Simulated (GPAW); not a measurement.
# 2H-CrSTe monolayer in an electric field, part 2 of 2

Wanted: the out-of-plane polarisability of 2H-CrSTe monolayer.

GPAW 26.7.0; GPAW, PAW setups; layer in a repeated cell with vacuum, relaxation of atoms and in-plane cell (the session's first sound run).

So far. Step 8 (Field on): The dipole is now -0.0520 e Å, against -0.081 in the run without a field.

## 9. Field on (continued)

Level of this step: GPAW, PAW setups; slab in vacuum (GPAW).

Table of electrostatic potential energy of an electron (without an applied field's), less the Fermi level, planar mean by z:

```tsv
z (Å)	electrostatic potential energy of an electron (without an applied field's), less the Fermi level, planar mean (eV)
0.0	4.89
0.5	4.66
1.0	4.66
1.5	4.66
2.0	4.66
2.5	4.66
3.0	4.66
3.5	4.65
4.0	4.64
4.5	4.58
5.0	4.34
5.5	3.42
6.0	-0.153
6.5	-11.9
7.0	-25.3
7.5	-12.5
8.0	-4.19
8.5	-10.00
9.0	-12.3
9.5	-6.26
10.0	-15.5
10.5	-9.73
11.0	1.50
11.5	4.38
12.0	4.96
12.5	5.08
13.0	5.11
13.5	5.11
14.0	5.11
14.5	5.11
15.0	5.11
15.5	5.11
16.0	5.11
16.5	5.11
17.0	5.00
```

The dipole is now -0.0232 e Å, against -0.081 in the run without a field.

## 10. Field on

Contents of run.py:

```python
import json
import numpy as np
from ase import Atoms
from gpaw import GPAW, PW
from gpaw.external import ConstantElectricField

slab = Atoms(
    ['Te', 'Cr', 'S'],
    positions=[
        [-0.00000, 1.88768, 7.00000],
        [-0.00000, -0.00000, 8.81299],
        [-0.00000, 1.88768, 10.17627]],
    cell=[[3.26957, 0.0, 0.0], [-1.63478, 2.83153, 0.0], [0.0, 0.0, 17.1763]],
    pbc=[True, True, False])

slab.calc = GPAW(mode=PW(400), xc='PBE', kpts={'size': (9, 9, 1), 'gamma': True},
                 occupations={'name': 'fermi-dirac', 'width': 0.05}, nbands='160%',
                 convergence={'density': 1e-05}, maxiter=200,
                 poissonsolver={'dipolelayer': 'xy'},
                 external=ConstantElectricField(0.3, [0, 0, 1]),
                 symmetry={'tolerance': 1e-3}, txt='slab.txt')
result = {}
energy = slab.get_potential_energy()
fermi = slab.calc.get_fermi_level()
v = slab.calc.get_electrostatic_potential().mean((0, 1)) - fermi
n = slab.calc.get_pseudo_density().mean((0, 1))
L = slab.cell[2, 2]
z = np.arange(len(v)) * L / len(v)
low, high = slab.positions[:, 2].min(), slab.positions[:, 2].max()
below, above = np.interp([low - 4.8, high + 4.8], z, v)
slopes = [np.interp(x, z, np.gradient(v, z)) for x in (low - 4.8, high + 4.8)]
eps = np.array([[slab.calc.get_eigenvalues(k, s) for k in range(len(slab.calc.get_ibz_k_points()))]
                for s in range(slab.calc.get_number_of_spins())]) - fermi
top, bottom = eps[eps < 0].max(), eps[eps > 0].min()
dipole = slab.get_dipole_moment()[2]
print(f'energy {energy:.4f} eV, Fermi level {fermi:.4f} eV, dipole {dipole:.5f} e A')
print(f'potential 4.8 A off the faces, from the Fermi level: lower {below:.4f} eV, upper {above:.4f} eV')
print(f'slope of the potential there: lower {slopes[0]:.5f}, upper {slopes[1]:.5f} eV/A')
print(f'nearest levels on the mesh: {top:.4f} and {bottom:.4f} eV')
print('magnetic moment', round(slab.get_magnetic_moment(), 3))
result.update(energy=energy, fermi=fermi, dipole=dipole, below=below, above=above, slopes=slopes, edges=[top, bottom],
              z=z.tolist(), v=v.tolist(), n=n.tolist(), positions=slab.positions.tolist(),
              forces=slab.get_forces(apply_constraint=False).tolist(), moments=slab.get_magnetic_moments().tolist())
json.dump(result, open('result.json', 'w'))
```

On the command line:

```sh
> OMP_NUM_THREADS=1 OPENBLAS_NUM_THREADS=1 python run.py
```

What it wrote:

```text
energy -17.5602 eV, Fermi level -0.1642 eV, dipole 0.00558 e A
potential 4.8 A off the faces, from the Fermi level: lower 4.9605 eV, upper 4.8516 eV
slope of the potential there: lower -0.00057, upper 0.00002 eV/A
nearest levels on the mesh: -0.1213 and 0.1197 eV
magnetic moment 0.0
```

It took 41 s on 1 thread of Arm Neoverse V1, shared host; peak memory 0.21 GiB.

Table of electrostatic potential energy of an electron (without an applied field's), less the Fermi level, planar mean by z:

```tsv
z (Å)	electrostatic potential energy of an electron (without an applied field's), less the Fermi level, planar mean (eV)
0.0	4.91
0.5	4.96
1.0	4.96
1.5	4.96
2.0	4.96
2.5	4.96
3.0	4.96
3.5	4.95
4.0	4.94
4.5	4.87
5.0	4.63
5.5	3.69
6.0	0.0863
6.5	-11.7
7.0	-25.1
7.5	-12.4
8.0	-4.13
8.5	-10.00
9.0	-12.3
9.5	-6.35
10.0	-15.7
10.5	-9.91
11.0	1.28
11.5	4.13
12.0	4.71
12.5	4.82
13.0	4.85
13.5	4.85
14.0	4.85
14.5	4.85
15.0	4.85
15.5	4.85
16.0	4.85
16.5	4.85
17.0	4.88
```

The dipole is now 0.00558 e Å, against -0.081 in the run without a field.

## 11. The series

The members are put on one axis.

This step: induced dipole against applied field (GPAW 26.7.0).

Table of dipole along the normal by field:

```tsv
field (V/Å)	dipole along the normal (e·Å)
-0.200	-0.138
-0.100	-0.109
-0.050	-0.0950
0.000	-0.0808
0.050	-0.0663
0.100	-0.0520
0.200	-0.0232
0.300	0.00558
```

## 12. A changed run

One more run, with changed settings.

This step: GPAW, PAW setups; slab in vacuum (GPAW 26.7.0).

run.py: that of step 10 with these lines changed.

```diff
@@ -4,3 +4,2 @@
 from gpaw import GPAW, PW
-from gpaw.external import ConstantElectricField
 
@@ -16,6 +15,5 @@
 slab.calc = GPAW(mode=PW(400), xc='PBE', kpts={'size': (9, 9, 1), 'gamma': True},
-                 occupations={'name': 'fermi-dirac', 'width': 0.05}, nbands='160%',
-                 convergence={'density': 1e-05}, maxiter=200,
+                 occupations={'name': 'fermi-dirac', 'width': 1.0}, nbands='160%',
+                 convergence={'density': 1e-05}, maxiter=50,
                  poissonsolver={'dipolelayer': 'xy'},
-                 external=ConstantElectricField(0.3, [0, 0, 1]),
                  symmetry={'tolerance': 1e-3}, txt='slab.txt')
```

What it wrote:

```text
energy -17.4914 eV, Fermi level -0.2422 eV, dipole -0.04174 e A
potential 4.8 A off the faces, from the Fermi level: lower 4.7029 eV, upper 5.5265 eV
slope of the potential there: lower -0.03401, upper 0.01888 eV/A
nearest levels on the mesh: -0.0481 and 0.3781 eV
magnetic moment 0.0
```

Wall time 15 s (1 thread); peak memory 0.17 GiB.

The run finished. A setting was moved off its sound value on purpose, so it serves as a test and not as the result.

The fault put into the input: a smearing of electronvolts (width = 1.0).

The two runs compared:

```tsv
quantity	this run	sound run	difference
dipole along the normal (e·Å)	-0.041740	-0.080805	0.0391
```

The two runs differ clearly in the dipole along the normal: -0.0417 e·Å against -0.0808 e·Å.

## 13. What came out

* work function, upper and lower face: 5.640 and 4.063 eV
* dipole along the normal: -0.0808 e Å
* induced dipole per field: 0.287 e Å per V/Å
* out-of-plane polarisability per area, α/(ε0 A): 5.61 Å

The field induces 0.287 e Å per V/Å, a polarisable thickness α/(ε0 A) of 5.61 Å beside 3.18 Å between the outermost nuclei. A perfect conductor would give the distance between its two image planes; a dielectric of thickness t gives t(1 - 1/ε). The two faces differ by 1.6 eV, the step that the slab's dipole makes (e p/(ε0 A) gives 1.6 eV), so the dipole layer is needed. The induced dipole is linear in the field over this range. The relaxation of atoms and cell ran in a fully periodic cell without the dipole layer, so the atoms of this polar layer felt a small spurious field. The runs had no spin polarisation, so a magnetic state, which thin layers of d-metal atoms can have, wasn't tested. The layer's cell and atoms come from the relaxation; spin-orbit coupling and temperature are left out.

[Logs are printed without paths, hosts, clocks, repeated set-up lines and the standing remarks that a program may print on its own settings, such as how far it seeks lower states.]

[Hosts, paths, dates, database ids (printed as entryN), source tags and the programs' standing remarks are cut or masked in the printed files.]
